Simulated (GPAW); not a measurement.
# Calculated records

```
! title: 1T-NbSTe monolayer in an electric field
! method: GPAW, PAW setups; slab in vacuum (and 2 further levels or steps)
! program: GPAW 26.7.0
! settings of one run: mode pw, cutoff 400 eV, PBE, k mesh (9, 9), fermi-dirac smearing, smearing width 0.05 eV, nbands 160, dipole on, probe 4.8 Å, vac 7 Å
! cost: 10 runs, 13 min in all on 1 thread of Arm Neoverse V1, shared host (the runs of this entry)
! notes: The relaxation of atoms and cell ran in a fully periodic cell without the dipole layer, so the atoms of this polar layer felt a small spurious field. The cell holds an odd number of electrons, so without spin polarisation it must come out metallic and without a moment, whatever its true state. The layer’s cell and atoms come from the relaxation; spin-orbit coupling and temperature are left out.
! work function, upper and lower face: 5.259 and 4.374 eV
! dipole along the normal: -0.0528 e Å
! induced dipole per field: 0.335 e Å per V/Å
! out-of-plane polarisability per area, α/(ε0 A): 5.64 Å
CELL_PARAMETERS angstrom
3.52339 0.00000 0.00000
-1.76169 3.05135 0.00000
0.00000 0.00000 17.36500
ATOMIC_POSITIONS crystal
Te 0.66667 0.33333 0.40311
Nb 0.00000 0.00000 0.51579
S 0.33333 0.66667 0.59689
```

[Logs are printed without paths, hosts, clocks, repeated set-up lines and the standing remarks that a program may print on its own settings, such as how far it seeks lower states.]

[Hosts, paths, dates, database ids (printed as entryN), source tags and the programs' standing remarks are cut or masked in the printed files.]
